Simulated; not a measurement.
# Simulated STM of Pt(531), part 2 of 3

Wanted: filled- and empty-state images of Pt(531).

Plane-wave DFT, PBE, built-in PAW (the session's first sound run).

So far, work function, upper face (eV): step 2 (relaxation) 5.40.

**3. Images and spectra**

This step: plane-wave DFT, PBE, built-in PAW; Tersoff-Hamann images.

In the Tersoff-Hamann model the current follows the density of the states between the Fermi level and the bias, at the tip's place. That density is a faint tail, so the mesh is dense, empty bands are added and converged tightly, and narrow windows give the spectrum.

The input, input.yaml:

```yaml
crystal:
  lattice:
    - [4.8009999, 0.0, 0.0]
    - [-0.80016665, 4.73384974, 0.0]
    - [0.0, 0.0, 23.6260093571]
  atoms:
    - { symbol: Pt, position: [0.77142857, 0.62857143, 0.3597729888] }
    - { symbol: Pt, position: [0.02857143, 0.17142857, 0.387818391] }
    - { symbol: Pt, position: [0.28571429, 0.71428571, 0.4158637933] }
    - { symbol: Pt, position: [0.540443266, 0.2562326254, 0.440250232] }
    - { symbol: Pt, position: [0.7945637215, 0.7989144222, 0.4735870599] }
    - { symbol: Pt, position: [0.0495725638, 0.3419940586, 0.5026395328] }
    - { symbol: Pt, position: [0.3120552841, 0.8959889311, 0.5284879224] }
    - { symbol: Pt, position: [0.5684475441, 0.4459726393, 0.5619663544] }
    - { symbol: Pt, position: [0.8088999602, 0.9789632544, 0.595062424] }
    - { symbol: Pt, position: [0.0769930002, 0.5266650733, 0.6155533766] }
    - { symbol: Pt, position: [0.3204601044, 0.0625511479, 0.6375951222] }
kpoints:
  mp_grid: { grid: [14, 14, 1] }
hamiltonian:
  xc: pbe
scf:
  occupations: { method: fermi_dirac, width: 0.05 }
  convergence: { dr2_threshold: 1.0e-09 }
  n_extra_bands: 23
efield:
  axis: 3
  dipole_correction: true
  ramp_position: 0.97
  ramp_width: 0.06
output:
  band_densities:
    - { e_range: [-0.2, 0] }
    - { e_range: [-0.7, 0] }
    - { e_range: [-1.5, 0] }
    - { e_range: [0, 0.2] }
    - { e_range: [0, 0.7] }
    - { e_range: [0, 1.5] }
    - { e_range: [-2.0, -1.8] }
    - { e_range: [-1.8, -1.6] }
    - { e_range: [-1.6, -1.4] }
    - { e_range: [-1.4, -1.2] }
    - { e_range: [-1.2, -1.0] }
    - { e_range: [-1.0, -0.8] }
    - { e_range: [-0.8, -0.6] }
    - { e_range: [-0.6, -0.4] }
    - { e_range: [-0.4, -0.2] }
    - { e_range: [0.2, 0.4] }
    - { e_range: [0.4, 0.6] }
    - { e_range: [0.6, 0.8] }
    - { e_range: [0.8, 1.0] }
    - { e_range: [1.0, 1.2] }
    - { e_range: [1.2, 1.4] }
    - { e_range: [1.4, 1.6] }
    - { e_range: [1.6, 1.8] }
    - { e_range: [1.8, 2.0] }
  band_residual_tolerance: 0.0001
  dos: { projected: true, e_range: [-5, 4] }
  write_potential: true
  write_density: true
  volumetric_format: npy
```

Launch:

```
$ dft run input.yaml --threads 4 --pin off --max-ram 6144MiB --backend cpu --events-out ev --progress --plain --runs-dir out
```

Numbers of over 12 decimals in the logs are rounded to 6 here.

Output:

```text
[...]
Crystal: 11 atoms, lattice volume = 536.953 Å³
Basis set: ecut = 420 eV, 10441 PW (Γ)
Bands: 122, of which v1, the nominal top of the filled ones, is band 99 counted from 1 (98 counted from 0)
Symmetry: 1 space group operations
[...]
k-points: 100 of 196 (time reversal used)
[...]
SCF iter   1: F=—  HF=-137747.886280 eV  |F-HF|=—  |Δ(HF+E_count)|=         —  Δρ=7.11e-3  dr2=1.07e0  ethr=1.77e-3  p=-0.019 e·Å  D=-6.55e-3 V/Å  ΔV_dip=0.15 eV  dr2_dipole=1.07e-1  V_vac-E_F(+/−)=5.17/5.02 eV  ⟨swp⟩=8.5  Hψ=53173  notcnv=0  defer=676
[...]
SCF iter  14: F=-137747.847567 eV  HF=-137747.847567 eV  |F-HF|=1.46e-10  |Δ(HF+E_count)|=  4.37e-10  Δρ=1.38e-7  dr2=1.94e-10  ethr=1.00e-12  p=-0.008 e·Å  D=-2.57e-3 V/Å  ΔV_dip=0.06 eV  dr2_dipole=1.84e-12  V_vac-E_F(+/−)=5.42/5.36 eV  ⟨swp⟩=19.3  Hψ=42685  notcnv=0
SCF 1 converged in 14 iterations: F = -137747.847567 eV  dr2 = 1.94e-10
[...]
WARN: The input density's exchange-correlation potential varies sharply where the density is thin. Do not read a vacuum level from v_tot or v_xc, or from such a field of the output density. On a cell that repeats whose density bears no net charge and no dipole along the vacuum's axis use v_es (v_loc + v_h of the components); under efield.dipole_correction with no amplitude use v_es + v_field, which holds any external [...]
SCF converged after 14 iterations
Free energy (F): -137747.847567 eV
[...]
Internal energy: -137747.683587 eV  (E = F + TS)
E sigma→0 (E₀):  -137747.765577 eV
Entropy (-TS):   -0.163979 eV (-14.907 meV/atom)
Fermi energy:    3.433878 eV
Dipole field:    D = -0.002568 V/Å  (p = -0.007622 e·Å, saw-weighted, corrected)
Work function:   Φ+ = 5.4215 eV   Φ− = 5.3609 eV
[...]
--- Band table (eV; the first three rows and the last of 100) ---
  k-point 0: bands = [... 95 lower, 3.1184, 3.2526, 3.2746, 3.3207, 3.4096, 3.5790, 3.6103, 4.6488, ... 19 higher]
  k-point 1: bands = [... 95 lower, 3.1041, 3.2052, 3.2716, 3.3556, 3.4162, 3.5822, 3.6128, 4.5793, ... 19 higher]
  k-point 2: bands = [... 95 lower, 3.1442, 3.1746, 3.2488, 3.3827, 3.4241, 3.5575, 3.6545, 4.0622, ... 19 higher]
  k-point 99: bands = [... 95 lower, 3.2949, 3.3750, 3.4492, 3.5267, 3.6839, 3.7524, 3.8313, 3.9410, ... 19 higher]
--- Band densities, each state counted as filled ---
  window                                       electrons  max residual (eV)  cut levels
  e_range: [-0.2, 0]                            4.551020             5.0e-6           0
  e_range: [-0.7, 0]                           15.275510             5.0e-6           0
  e_range: [-1.5, 0]                           29.561224             5.0e-6           0
  e_range: [0, 0.2]                             3.540816             1.4e-5           0
  e_range: [0, 0.7]                             7.989796             2.6e-5           0
  e_range: [0, 1.5]                            10.846939             4.6e-5           0
  e_range: [-2, -1.8]                           3.306122             1.5e-6           0
  e_range: [-1.8, -1.6]                         3.397959             1.3e-6           0
  e_range: [-1.6, -1.4]                         3.520408             2.1e-6           0
  e_range: [-1.4, -1.2]                         3.612245             2.1e-6           0
  e_range: [-1.2, -1]                           3.520408             2.0e-6           0
  e_range: [-1, -0.8]                           3.448980             2.1e-6           0
  e_range: [-0.8, -0.6]                         4.132653             2.3e-6           0
  e_range: [-0.6, -0.4]                         3.918367             2.2e-6           0
  e_range: [-0.4, -0.2]                         4.755102             2.6e-6           0
  e_range: [0.2, 0.4]                           2.836735             1.4e-5           0
  e_range: [0.4, 0.6]                           1.367347             2.6e-5           0
  e_range: [0.6, 0.8]                           0.632653             1.6e-5           0
  e_range: [0.8, 1]                             0.663265             4.6e-5           0
  e_range: [1, 1.2]                             0.571429             1.0e-5           0
  e_range: [1.2, 1.4]                           0.755102             4.1e-5           0
  e_range: [1.4, 1.6]                           0.867347             4.9e-5           0
  e_range: [1.6, 1.8]                           0.846939             3.6e-5           0
  e_range: [1.8, 2]                             0.653061             3.5e-5           0
```

Run time: 5.3 min. Hardware: 4 threads of Arm Neoverse V1, shared host; peak memory 4.2 GiB.

In the SCF lines HF is the Harris–Foulkes energy and dr2 the Hartree energy of the density residual, in eV; the loop may stop once dr2 is under the threshold and the program's other checks hold. Hψ counts applications of the Hamiltonian.

This step gave:

```
energy at zero smearing        : -137747.7656 eV
work function, upper face      : 5.422 eV
work function, lower face      : 5.361 eV
dipole along the normal        : -0.007622 e·Å
decay constant at -0.2 V       : 1.251 Å⁻¹
decay constant at -0.7 V       : 1.295 Å⁻¹
decay constant at -1.5 V       : 1.322 Å⁻¹
decay constant at +0.2 V       : 1.259 Å⁻¹
decay constant at +0.7 V       : 1.247 Å⁻¹
decay constant at +1.5 V       : 1.116 Å⁻¹
step between the vacuum levels : 0.06067 eV
```

Tip height over the top atom over a1 and a2. Constant current at the density 9.348e-05 e/Å^3, sample bias +0.7 V.

Ten even steps from '_' (2.44 Å) to '@' (3.36 Å):
```
**##%%%%@@@@@@%%%%##**++==--::--==++
**####%%%%%%%%%%##**++==--::::::--==
++**############**++==--::....::--==
++++****####****++==--::..__....--==
==++++****++++====--::..______..::--
====++++++++==----::..________..::--
============----::..________....::--
============----::::..______..::::--
================----::........::----
========++++++++====----::::::::----
====++++**********++++==--::::::----
==++++**##########****++==----::----
==++**####%%%%%%%%##****++==--------
++**##%%%%@@@@@@%%%%##**++==------==
++**##%%@@@@@@@@@@%%##**++==------==
**##%%@@@@@@@@@@@@%%##**++==----==++
**##%%@@@@@@@@@@@@%%##**++==----==++
**##%%@@@@@@@@@@%%%%##**==------==++
```
Columns: a1 from 0 to 0.944; rows upwards: a2 from 0 to 0.944.

Tip height over the top atom over a1 and a2. Constant current at the density 2.642e-04 e/Å^3, sample bias +1.5 V.

Values in Å, 12 rows by 16 columns, each cell a mean:
```
3.04 3.13 3.19 3.24 3.26 3.25 3.22 3.17 3.09 2.99 2.89 2.80 2.75 2.76 2.83 2.93
3.00 3.08 3.14 3.18 3.19 3.18 3.14 3.08 2.99 2.89 2.79 2.72 2.69 2.72 2.80 2.90
2.94 3.01 3.05 3.08 3.08 3.06 3.01 2.94 2.84 2.75 2.66 2.61 2.62 2.67 2.76 2.85
2.90 2.96 2.99 3.00 2.99 2.96 2.91 2.84 2.74 2.65 2.58 2.56 2.59 2.66 2.74 2.82
2.87 2.91 2.94 2.94 2.93 2.89 2.84 2.77 2.69 2.62 2.57 2.57 2.60 2.67 2.74 2.81
2.87 2.91 2.93 2.93 2.92 2.90 2.86 2.81 2.74 2.68 2.64 2.62 2.65 2.70 2.76 2.82
2.88 2.92 2.96 2.98 2.99 2.99 2.97 2.94 2.88 2.82 2.77 2.73 2.71 2.73 2.78 2.83
2.90 2.96 3.01 3.06 3.08 3.09 3.08 3.06 3.00 2.94 2.87 2.80 2.77 2.76 2.79 2.84
2.95 3.03 3.10 3.16 3.19 3.21 3.20 3.17 3.12 3.04 2.96 2.88 2.82 2.79 2.81 2.87
3.00 3.09 3.17 3.22 3.26 3.27 3.26 3.23 3.17 3.09 3.00 2.91 2.84 2.81 2.83 2.90
3.05 3.14 3.22 3.27 3.30 3.31 3.30 3.26 3.19 3.10 3.01 2.91 2.84 2.81 2.85 2.94
3.06 3.15 3.22 3.27 3.30 3.30 3.28 3.24 3.16 3.07 2.97 2.88 2.81 2.80 2.85 2.95
```
Columns: a1 from 0 to 0.944; rows upwards: a2 from 0 to 0.944.

Tip height over the top atom over a1 and a2. Constant current at the density 1.388e-06 e/Å^3, sample bias -0.2 V.

Ten even steps from '0' (4.25 Å) to '9' (4.72 Å):
```
567889988765432234
456788877654321223
456677766543211123
345566655432100012
334555544321000012
233444443211000001
223344433211000001
223344443321100001
223444444332110011
234455555443221111
334566666654322112
345677777765432222
456778888776543223
456789998876543333
567899999876543334
567899999876543334
567899999876543334
567899998876433334
```
Columns: a1 from 0 to 0.944; rows upwards: a2 from 0 to 0.944.

Tip height over the top atom over a1 and a2. Constant current at the density 2.695e-06 e/Å^3, sample bias -0.7 V.

Ten even steps from '0' (4.24 Å) to '9' (4.70 Å):
```
567899988764322234
567888887653211124
466777776542111123
456677665432100123
455666554321000013
345555543210000012
344555543210000112
344555543321000122
345555554322111123
445566655433211223
455667766544322223
456777777654332233
567788888765433334
567889998776433334
567899999876543334
678999999876533334
678999999875433334
578999998765432234
```
Columns: a1 from 0 to 0.944; rows upwards: a2 from 0 to 0.944.

Density over a1 and a2. Constant height 4.5 Å over the top atom, sample bias -0.7 V.

Ten even steps from '_' (1.48 × 1e-6 e/Å³) to '@' (4.73 × 1e-6 e/Å³):
```
--++**##%%%%%%##**++==::::........::
--==++**######**++==--::..____....::
--==++++******++==--::..________..::
::--==++++++++==--::....________....
::----========--::::..____________..
::::----------::::..______________..
::::----------::::..______________..
::::----------::::....____________..
::::------------::::....________....
::::--========----::::....____......
::--====++++++====----::..........::
::--==++********++==----::........::
--==++**########**++==--::::......::
--==++##%%%%%%%%##**++==--::....::::
--++**##%%@@@@@@%%##++==--::....::::
==++**%%@@@@@@@@%%##++==--::....::--
==++##%%@@@@@@@@%%##++==::::....::--
==++**%%@@@@@@%%##**==--::......::::
```
Columns: a1 from 0 to 0.944; rows upwards: a2 from 0 to 0.944.

Local density of states 4 A over the top atom against energy, zero at the Fermi level; values in e/(Å³ eV):

```csv
energy (eV),mean over the cell,over Pt (atom 11)
-1.90,2.6e-6,4.0e-6
-1.70,4.1e-6,6.9e-6
-1.50,3.7e-6,5.5e-6
-1.30,4.6e-6,6.1e-6
-1.10,4.9e-6,7.9e-6
-0.90,6.2e-6,1.1e-5
-0.70,8.2e-6,1.4e-5
-0.50,7.7e-6,1.5e-5
-0.30,1.3e-5,2.4e-5
-0.10,2.4e-5,5.0e-5
0.10,1.6e-5,3.5e-5
0.30,1.1e-5,2.4e-5
0.50,8.6e-6,1.6e-5
0.70,7.8e-6,1.3e-5
0.90,7.3e-6,1.1e-5
1.10,6.5e-6,9.9e-6
1.30,5.5e-5,8.3e-5
1.50,6.5e-5,9.9e-5
1.70,5.3e-5,8.4e-5
1.90,5.5e-5,9.5e-5
```

States from 0 to 0.7 eV. The planar mean of the window's density by height over the top atom:

```csv
height over the top atom (Å),planar mean of the window's density (e/Å³)
1.50,0.00317
1.75,0.00181
2.00,0.00101
2.25,5.6e-4
2.50,3.1e-4
2.75,1.7e-4
3.00,9.3e-5
3.25,5.1e-5
3.50,2.7e-5
3.75,1.5e-5
4.00,7.9e-6
4.25,4.2e-6
4.50,2.3e-6
4.75,1.2e-6
5.00,6.4e-7
5.25,3.4e-7
5.50,1.8e-7
5.75,9.6e-8
6.00,5.1e-8
6.25,2.8e-8
6.50,1.5e-8
6.75,8.0e-9
7.00,4.3e-9
```

Projected DOS per atom over height of the atomic layer and energy from the Fermi level. Layers: Pt Pt Pt Pt Pt Pt Pt Pt Pt Pt Pt from below.

Ten even steps from '0' (0.17 states/eV) to '9' (2.88 states/eV), each cell a mean:
```
00000000000
00000000000
00000000000
00000000000
00000000000
00000000000
00000000000
00000000000
11111111212
65545554456
98556755577
97454346468
75443445556
65534444665
56434443564
75443434465
86555545556
56645545555
45644554546
35674456556
24444345444
12444444332
```
Columns: height of the atomic layer (Å) from 8.5 to 15.1 (not evenly spaced); rows upwards: energy from the Fermi level (eV) from -4.97 to 3.92.

Band density in the cb plane at fractional x = 0.050, with atoms of Pt within 0.2 Å of it.

Ten steps, logarithmic in the rise over the least value, from '0' (0.00 Å⁻³) to '9' (0.16 Å⁻³), each cell a mean:
```
00000000112233443112222222444223321100000000
00000000112221122223332332232112221000000000
00000000123321234323332322233322211000000000
00000001123332245422221211357754321000000000
00000001123332245421222111479987531000000000
00000001122322233323565422589998531000000000
00000000112222222125898752589997531000000000
00000000112234543137999962478986421000000000
00000000012457875237999973246654211000000000
00000000123579987337999962123322211000000000
00000000124689998414678741222122221100000000
00000000123688997411344322343233322100000000
00000000113457875211111112454233332100000000
```
Columns run along c (16.0 Å, from fractional 0.17 to 0.85 of the cell), rows up along b (4.8 Å). Atoms in or near the plane, at fractional coordinates: Pt at (0.39, 0.17), Pt at (0.50, 0.34), Pt at (0.62, 0.53).

Band density in the cb plane at fractional x = 0.050, with atoms of Pt within 0.2 Å of it.

Ten steps, logarithmic in the rise over the least value, from '0' (0.00 Å⁻³) to '9' (0.59 Å⁻³), each cell a mean:
```
00000000112334442123222222333223321100000000
00000000112221122223322332222112221000000000
00000000122321123323322332123322221000000000
00000000123332234322211221256654321000000000
00000000123332234321222211578987531000000000
00000000122322123212455422699998632000000000
00000000112222222125788752689998632000000000
00000000012234543136999962478886431000000000
00000000113467875237999962246654321000000000
00000000124689997427999852123322211000000000
00000000124799998514677631122122221000000000
00000000124689998412333311332223321100000000
00000000123467875211111112343233321100000000
```
Columns run along c (16.0 Å, from fractional 0.17 to 0.85 of the cell), rows up along b (4.8 Å). Atoms in or near the plane, at fractional coordinates: Pt at (0.39, 0.17), Pt at (0.50, 0.34), Pt at (0.62, 0.53).

Band density in the cb plane at fractional x = 0.050, with atoms of Pt within 0.2 Å of it.

Ten steps, logarithmic in the rise over the least value, from '0' (0.0 Å⁻³) to '9' (1.1 Å⁻³), each cell a mean:
```
00000000012334443223322333333233321000000000
00000000112222222234333333222122221000000000
00000000122332223333323332223333221000000000
00000000123333234432222222356664321000000000
00000000123332234422222212578986431000000000
00000000122322223322455422699998531000000000
00000000112222222225788742689998531000000000
00000000112344543236999862478886431000000000
00000000113467875337999863246654321000000000
00000000124689997436898852223333221000000000
00000000124689998524677642222223221000000000
00000000124689998512343322333233321000000000
00000000013468875311222222343334321000000000
```
Columns run along c (16.0 Å, from fractional 0.17 to 0.85 of the cell), rows up along b (4.8 Å). Atoms in or near the plane, at fractional coordinates: Pt at (0.39, 0.17), Pt at (0.50, 0.34), Pt at (0.62, 0.53).

By hand: a state at energy E under a flat barrier decays with κ = 0.512 √(barrier in eV) Å⁻¹. For the window at +0.2 V the mean barrier is 5.42 − (+0.10) = 5.32 eV, so κ = 1.18 Å⁻¹ for states at the zone centre; the fit gives 1.26 Å⁻¹. It is larger, as for states with momentum along the surface, which decay faster.

Over the biases and setpoints the corrugation runs from 0.36 to 1.0 Å.

(Part 2 of 3 ends here.)

[Logs are printed without paths, hosts, clocks, repeated set-up lines and the standing remarks that a program may print on its own settings, such as how far it seeks lower states.]

[Hosts, paths, dates, database ids (printed as entryN), source tags and the programs' standing remarks are cut or masked in the printed files.]
